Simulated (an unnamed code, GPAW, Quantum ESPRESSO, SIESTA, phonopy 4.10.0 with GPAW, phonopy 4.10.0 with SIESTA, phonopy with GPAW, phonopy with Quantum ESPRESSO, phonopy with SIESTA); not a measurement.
# GeN (Fm-3m): phonons from several programs, part 2 of 3

Aim: the phonons of GeN (Fm-3m) from the forces of several programs and bases.

Quantum ESPRESSO 7.5; DFT LDA, plane waves, GBRV ultrasoft pseudopotentials (first level; the others are named where they enter).

So far. Step 5 (From forces to phonons, Quantum ESPRESSO LDA (own cell)): The lowest mode on the 2×2×2 mesh, acoustic ones at Γ apart, is imaginary, 375i cm⁻¹. Step 6 (Relaxing the cell, SIESTA LDA DZ): Its volume is 1.2 % below that of the first level.

The structure was built from a prototype and need not be the compound's stable phase.

## 7. Forces on displaced supercells, SIESTA LDA DZ (own cell)

Level of this step: DFT LDA, numerical atomic orbitals (DZ), PseudoDojo norm-conserving pseudopotentials converted to PSML (SIESTA).

Input file forces.py:

```python
import os
import numpy as np
from ase.io import read, write
from ase.units import Rydberg
from ase.calculators.siesta import Siesta
from ase.calculators.siesta.parameters import Species
from glob import glob

def calculator(label):
    return Siesta(label='siesta', directory=label, command='mpirun -n 4 siesta < PREFIX.fdf > PREFIX.out', xc='PW92', basis_set='DZ',
                  energy_shift=0.02 * Rydberg, mesh_cutoff=800 * Rydberg, spin='non-polarized', pseudo_path=os.path.abspath('pseudo'), symlink_pseudos=True,
                  species=[Species(symbol=e, basis_set='DZ', pseudopotential=e + '.psml') for e in ['Ge', 'N']],
                  fdf_arguments={'kgrid.MonkhorstPack': ['7 0 0 0.0', '0 7 0 0.0', '0 0 7 0.0'], 'SCF.DM.Tolerance': 1e-6, 'MaxSCFIterations': 200, 'SCF.MustConverge': True,
                                 'ElectronicTemperature': '0.1 eV', 'SCF.Mixer.Weight': 0.2, 'SCF.Mixer.History': 8, 'Diag.ParallelOverK': True,
                                 'Grid.CellSampling': ['0.5 0.5 0.0', '0.5 0.0 0.5', '0.0 0.5 0.5']})

forces = []
for name in sorted(glob('POSCAR-*')):
    atoms = read(name, format='vasp')
    atoms.calc = calculator(name.replace('POSCAR', 'disp'))
    forces.append(atoms.get_forces())
    print(name, 'energy', round(atoms.get_potential_energy(), 6), 'eV  largest force', round(float(abs(forces[-1]).max()), 5), 'eV/A', flush=True)
np.save('forces.npy', np.array(forces))
```

Input file POSCAR:

```
Ge N 
 1.0000000000000000
     0.0000000000000000    2.1909950999999990    2.1909950999999985
     2.1909950999999985    0.0000000000000000    2.1909950999999990
     2.1909950999999985    2.1909950999999990    0.0000000000000000
 Ge  N  
   1   1
Direct
  0.0000000000000000  0.0000000000000000  0.0000000000000000
  0.4999999999999999  0.4999999999999999  0.5000000000000001
```

Input file displace.py:

```python
import phonopy
from phonopy.interface.calculator import read_crystal_structure, write_supercells_with_displacements

cell, info = read_crystal_structure('POSCAR', interface_mode='vasp')
ph = phonopy.Phonopy(cell, supercell_matrix=[2, 2, 2], primitive_matrix='P')
ph.generate_displacements(distance=0.01)
write_supercells_with_displacements('vasp', ph.supercell, ph.supercells_with_displacements)
ph.save('phonopy_disp.yaml')
print(len(ph.supercells_with_displacements), 'displaced supercells of', len(ph.supercell), 'atoms')
```

On the command line:

```sh
$ python displace.py
$ python forces.py
```

The program printed:

```text
POSCAR-001 energy -21650.644545 eV  largest force 0.09728 eV/A
POSCAR-002 energy -21650.645139 eV  largest force 0.02212 eV/A
```

Hardware: 4 MPI ranks of Arm Neoverse V1, shared host.

Numbers from this step:

```
net force left over, by displaced cell : 5.10e-4, 4.40e-4 eV/Å
```

The largest force components lie between 0.022 and 0.097 eV/Å.

## 8. From forces to phonons, SIESTA LDA DZ (own cell)

Input file phonons.py:

```python
import numpy as np
import phonopy

ph = phonopy.load('phonopy_disp.yaml', produce_fc=False, is_nac=False)
f = np.load('forces.npy')
ph.forces = f - f.mean(axis=1, keepdims=True)
ph.produce_force_constants()
ph.symmetrize_force_constants()
ph.run_mesh([2, 2, 2], is_gamma_center=True)
for q, w, x in zip(ph.mesh.qpoints, ph.mesh.weights, ph.mesh.frequencies):
    print('q', np.round(q, 4), 'weight', w, 'THz', np.round(x, 3))
ph.run_mesh([15, 15, 15], is_gamma_center=True)
ph.run_thermal_properties(temperatures=[100, 300], cutoff_frequency=0.05)
for t, F, S, C in zip(*ph.thermal_properties.thermal_properties):
    print(f'T {t:.0f} K  F {F:.3f} kJ/mol  S {S:.3f} J/K/mol  Cv {C:.3f} J/K/mol')
```

On the command line:

```sh
$ python phonons.py
```

The program printed:

```text
q [0. 0. 0.] weight 1 THz [-0.    -0.     0.     3.181  3.181  3.181]
q [-0.5  0.   0. ] weight 4 THz [-10.853   4.68    4.68   11.182  11.77   11.77 ]
q [-0.5 -0.5  0. ] weight 3 THz [ 4.672  4.672  5.63   5.63   8.935 10.22 ]
T 100 K  F 7.287 kJ/mol  S 9.600 J/K/mol  Cv 18.530 J/K/mol
T 300 K  F 1.828 kJ/mol  S 42.624 J/K/mol  Cv 38.436 J/K/mol
```

Numbers from this step:

```
share of modes beyond 3i cm⁻¹ on the dense interpolated mesh       : 0.1324
lowest frequency on the path                                       : -362.0 cm⁻¹
highest optical zone-centre mode (no LO-TO term)                   : 106.1 cm⁻¹
lowest optical zone-centre mode                                    : 106.1 cm⁻¹
lowest mode on the q mesh (acoustic ones at the zone centre apart) : -362.0 cm⁻¹
```

No LO-TO term; unit eigenvectors of the mass-weighted matrix. The modes at Γ (shares of kinetic energy by element, %):

```
mode  frequency (cm⁻¹)  symmetry  Ge %  N %
   1               0.0       T1u    84   16
   2               0.0       T1u    84   16
   3               0.0       T1u    84   16
   4             106.1       T1u    16   84
   5             106.1       T1u    16   84
   6             106.1       T1u    16   84
```

Displacements in mode 4 (106.1 cm⁻¹), the largest set to 1:
```
Ge1  0.00  0.03 -0.19
N2   0.00 -0.15  1.00
```

Frequencies (cm⁻¹) at each irreducible wavevector; negative means imaginary. Frequencies by wavevector:

```
q (fractions)  star  mode 1  mode 2  mode 3  mode 4  mode 5  mode 6
        0 0 0     1       0       0       0   106.1   106.1   106.1
     -0.5 0 0     4    -362   156.1   156.1     373   392.6   392.6
  -0.5 -0.5 0     3   155.8   155.8   187.8   187.8     298   340.9
```

Phonopy, no LO-TO term. Phonon branches along the path, in cm⁻¹:

```
    point  branch 1  branch 2  branch 3  branch 4  branch 5  branch 6
        Γ         0         0         0       106       106       106
  halfway       147       147       162       162       228       262
        X       156       156       188       188       298       341
  halfway       124       183       208       212       295       333
        U       -83       172       260       284       297       310
jump to K       -83       172       260       284       297       310
  halfway      -189       104       186       193       276       356
        Γ         0         0         0       106       106       106
  halfway      -247       114       114       266       286       286
        L      -362       156       156       373       393       393
  halfway      -253       165       217       332       340       358
        W       172       206       262       262       276       276
  halfway       164       197       200       217       291       325
        X       156       156       188       188       298       341
```

The phonon branches as a text plot (rows in cm⁻¹):

```
    377 |                   ****               *******
    345 |          *****  **    *             ***    ***      ***
    314 |        **     **   **  *           **        ***  **
    283 |       *************  ** *         **          *********
    251 |      **       **  ***  *         **          ******
    220 |     **       **     **  **      **          *   *****
    188 |    **  *********      *   *    **         ** ***  *****
    157 |   ***********   ****   ***    **     ********   *******
    125 | *****        *      **  ***** *   ***
     94 |****           *       ** * ***  **             *
     62 |  *                      ***   **
     31 | *                         ***
      0 |*                             *
    -32 |                               *
    -63 |                *
    -95 |                          *     *              *
   -126 |                 **      *
   -158 |                   *    *        *            *
   -189 |                    ****
   -221 |                                  *
   -252 |                                   *         *
   -283 |                                    *       *
   -315 |                                     *
   -346 |                                      ******
         Γ           X  U|K            Γ         L        W     X
```

The phonon density of states has structure finer than the step of the table below, so its rows give means over 20 cm⁻¹, whole bins alone (the curve runs from -371 to 413 cm⁻¹). Peaks (cm⁻¹: height): Ge 171.6: 0.0230, 294.9: 0.0190; N -208.2: 0.00471, -158.8: 0.00506, 339.3: 0.0163.

Phonopy on the run's constants, 21x21x21 mesh, Gaussian sigma 5.6 cm-1. The phonon density of states by wavenumber; means over each step; values in 1/cm⁻¹/cell:

```
wavenumber (cm⁻¹)       Ge        N
             -360        0   4.3e-4
             -340        0  0.00129
             -320        0  0.00189
             -300        0  0.00219
             -280        0  0.00244
             -260        0  0.00305
             -240        0  0.00288
             -220        0  0.00361
             -200        0  0.00433
             -180        0  0.00280
             -160        0  0.00428
             -140        0  0.00261
             -120        0  0.00167
             -100   7.3e-6  0.00227
              -80   1.3e-6  0.00136
              -60   3.7e-6  0.00169
              -40        0   5.5e-4
              -20   2.3e-7   3.4e-4
                0   1.4e-5   3.1e-6
               20   5.9e-5   8.4e-5
               40   3.1e-4  0.00108
               60   8.4e-4  0.00123
               80  0.00179   9.1e-4
              100  0.00357  0.00172
              120  0.00625  0.00279
              140   0.0118  0.00314
              160   0.0209  0.00423
              180   0.0217  0.00416
              200   0.0138  0.00413
              220   0.0102  0.00513
              240  0.00934  0.00559
              260  0.00691  0.00635
              280  0.00997  0.00787
              300   0.0158  0.00856
              320  0.00848   0.0120
              340  0.00525   0.0152
              360  0.00270   0.0130
              380   3.3e-4   0.0115
              400   9.0e-7  0.00164
```

The thermal lines of the log leave the imaginary modes out and are not taken as results.

The top of the spectrum, reached at another wavevector, goes from 332 cm⁻¹ in the first level to 393 cm⁻¹, in a cell 1.2 % smaller, far more than the cell should explain.

## 9. The two compared: Quantum ESPRESSO LDA GBRV ultrasoft 45 (own cell) and SIESTA LDA DZ (own cell)

Modes are matched by rank at each shared wavevector, so modes of unlike symmetry can be paired where their order differs.

Worked out from the results:

```
root-mean-square difference             : 186.7 cm⁻¹
largest difference                      : 330.8 cm⁻¹
root-mean-square difference on the path : 151.4 cm⁻¹
largest difference on the path          : 338.6 cm⁻¹
```

The 12 of 15 modes that differ most. Frequencies side by side:

```
q (reciprocal lattice)  mode  Quantum ESPRESSO LDA GBRV ultrasoft 45 (own cell) (cm⁻¹)  SIESTA LDA DZ (own cell) (cm⁻¹)
                 0 0 0     1                                                    -195.6                            106.1
                 0 0 0     2                                                    -195.6                            106.1
                 0 0 0     3                                                    -195.6                            106.1
              -0.5 0 0     2                                                     118.2                            156.1
              -0.5 0 0     3                                                     118.2                            156.1
              -0.5 0 0     4                                                       323                              373
              -0.5 0 0     5                                                       323                            392.6
              -0.5 0 0     6                                                     325.9                            392.6
           -0.5 -0.5 0     1                                                    -174.9                            155.8
           -0.5 -0.5 0     2                                                    -174.9                            155.8
           -0.5 -0.5 0     3                                                     118.7                            187.8
           -0.5 -0.5 0     5                                                     192.7                              298
```

Lines: Quantum ESPRESSO LDA GBRV ultrasoft 45 (own cell). Phonon branches along the path, in cm⁻¹:

```
  point  branch 1  branch 2  branch 3  branch 4  branch 5  branch 6
      Γ      -196      -196      -196         0         0         0
halfway      -167      -167       118       162       162       207
      X      -175      -175       119       193       193       330
halfway      -176      -140       117       196       205       324
      U      -197       -51       107       218       250       306
      K      -197       -51       107       218       250       306
halfway      -248      -132        18       196       230       278
      Γ      -196      -196      -196         0         0         0
halfway      -295        25        25       198       198       226
      L      -374       118       118       323       323       326
halfway      -290        87       154       237       298       314
      W        -8        38        38       145       279       279
halfway      -139      -135       112       179       224       317
      X      -175      -175       119       193       193       330
```

The same for SIESTA LDA DZ (own cell):

```
point  branch 1  branch 2  branch 3  branch 4  branch 5  branch 6
    Γ         0         0         0       106       106       106
    X       156       156       188       188       298       341
    U       -83       172       260       284       297       310
    K       -83       172       260       284       297       310
    Γ         0         0         0       106       106       106
    L      -362       156       156       373       393       393
    W       172       206       262       262       276       276
    X       156       156       188       188       298       341
```

The first set of phonon branches as a text plot (rows in cm⁻¹):

```
    377 |
    345 |            *                            ***           *
    313 |         *** ****  ****               *********    ****
    281 |        *        ***   *             **    *  *****
    249 |       *        ******* *           *       **     **
    217 |      *       ***     ***          *                 **
    185 |       *********       * *        **          **    ****
    153 |     **                 **       **         ********
    121 |    * ***********         *     **     *****    *   ****
     89 |   * *           **        *   **    **     **     *
     57 |  *              ******    *** *    *         *** *
     25 | *                  *  *    **     *             *
     -7 |*   *                         *                  *
    -39 |                        *                         *
    -71 |                *    *   *        *                *
   -103 |               *      *   *      *                 *
   -135 |   *          *        *        *                   **
   -167 |  * ************        ****   *                *     **
   -199 |****            ***       ******               *
   -231 |                   **   **      *             *
   -263 |                     ***         **
   -295 |                                   *         *
   -327 |                                    **      *
   -359 |                                      ******
         Γ           X   K             Γ         L        W     X
```

Differences on the mesh leave out the acoustic modes at Γ and count each listed wavevector once.

The largest difference on the solved modes is 330.8 cm⁻¹, 100 % of the first level's highest frequency, between 175i and 156 cm⁻¹ as paired by rank.

## 10. Forces on displaced supercells, GPAW LDA dzp

Atomic orbitals (dzp) on a grid make a smaller and less complete basis than plane waves.

This step: DFT LDA, scalar-relativistic, numerical atomic orbitals (dzp), GPAW PAW setups (GPAW 26.7.0).

Input file forces.py:

```python
import os
import numpy as np
from ase.io import read, write
from gpaw import GPAW, FermiDirac
from glob import glob
from ase.parallel import parprint, world

def calculator(label):
    return GPAW(mode='lcao', basis='dzp', h=0.14, xc='LDA', kpts={'size': (7, 7, 7), 'gamma': True},
                occupations=FermiDirac(0.1), convergence={'density': 1e-7}, maxiter=200, txt=label + '.txt')

forces = []
for name in sorted(glob('POSCAR-*')):
    atoms = read(name, format='vasp')
    atoms.calc = calculator(name.replace('POSCAR', 'disp'))
    forces.append(atoms.get_forces())
    parprint(name, 'energy', round(atoms.get_potential_energy(), 6), 'eV  largest force', round(float(abs(forces[-1]).max()), 5), 'eV/A', flush=True)
if world.rank == 0:
    np.save('forces.npy', np.array(forces))
```

Input file POSCAR:

```
Ge N 
 1.0000000000000000
     0.0000000000000000    2.1995722000000000    2.1995721999999982
     2.1995721999999986    0.0000000000000000    2.1995721999999986
     2.1995721999999986    2.1995722000000000    0.0000000000000000
 Ge  N  
   1   1
Direct
  0.0000000000000000  0.0000000000000000 -0.0000000000000000
  0.5000000000000000  0.5000000000000000  0.5000000000000000
```

displace.py is that of step 7.

On the command line:

```sh
$ python displace.py
$ mpirun -n 4 gpaw python forces.py
```

The program printed:

```text
POSCAR-001 energy -103.715 eV  largest force 0.05841 eV/A
POSCAR-002 energy -103.712668 eV  largest force 0.06131 eV/A
```

Hardware: 4 MPI ranks.

Worked out from the results:

| Quantity | Value |
| --- | --- |
| net force left over, by displaced cell | 0.00758, 0.04882 eV/Å |

The largest force component is 0.061 eV/Å. The forces don't sum to zero: up to 0.049 eV/Å is left over, a ripple of the grid that the frequencies inherit.

## 11. From forces to phonons, GPAW LDA dzp

phonons.py is that of step 8.

On the command line:

```sh
$ python phonons.py
```

The program printed:

```text
q [0. 0. 0.] weight 1 THz [-0.    -0.     0.     3.114  3.114  3.114]
q [-0.5  0.   0. ] weight 4 THz [ 3.627  3.629  3.629  9.996 15.232 15.232]
q [-0.5 -0.5  0. ] weight 3 THz [ 2.558  2.558  5.952 11.559 11.559 14.702]
T 100 K  F 9.276 kJ/mol  S 13.291 J/K/mol  Cv 20.753 J/K/mol
T 300 K  F 2.806 kJ/mol  S 48.960 J/K/mol  Cv 42.380 J/K/mol
```

Worked out from the results:

* share of modes beyond 3i cm⁻¹ on the dense interpolated mesh: 0
* lowest frequency on the path: 0 cm⁻¹
* highest optical zone-centre mode (no LO-TO term): 103.9 cm⁻¹
* lowest optical zone-centre mode: 103.9 cm⁻¹
* lowest mode on the q mesh (acoustic ones at the zone centre apart): 85.34 cm⁻¹

No LO-TO term; unit eigenvectors of the mass-weighted matrix. Modes at Γ, with each element's share of the kinetic energy:

```
mode  frequency (cm⁻¹)  symmetry  Ge %  N %
   1               0.0       T1u    84   16
   2               0.0       T1u    84   16
   3               0.0       T1u    84   16
   4             103.9       T1u    16   84
   5             103.9       T1u    16   84
   6             103.9       T1u    16   84
```

Frequencies (cm⁻¹) at each irreducible wavevector; negative means imaginary. Frequencies by wavevector:

```
q (fractions)  star  mode 1  mode 2  mode 3  mode 4  mode 5  mode 6
        0 0 0     1       0       0       0   103.9   103.9   103.9
     -0.5 0 0     4     121   121.1   121.1   333.4   508.1   508.1
  -0.5 -0.5 0     3   85.34   85.34   198.6   385.6   385.6   490.4
```

The top of the spectrum, reached at another wavevector, goes from 332 cm⁻¹ in the first level to 508 cm⁻¹ in the same cell. The imaginary modes of the first level are gone.

(Continued in part 3 of 3.)

[Host names and launcher messages were left out of these logs when they were recorded.]

[Logs are printed without paths, hosts, clocks, repeated set-up lines and the standing remarks that a program may print on its own settings, such as how far it seeks lower states.]

[Hosts, paths, dates, database ids (printed as entryN), source tags and the programs' standing remarks are cut or masked in the printed files.]
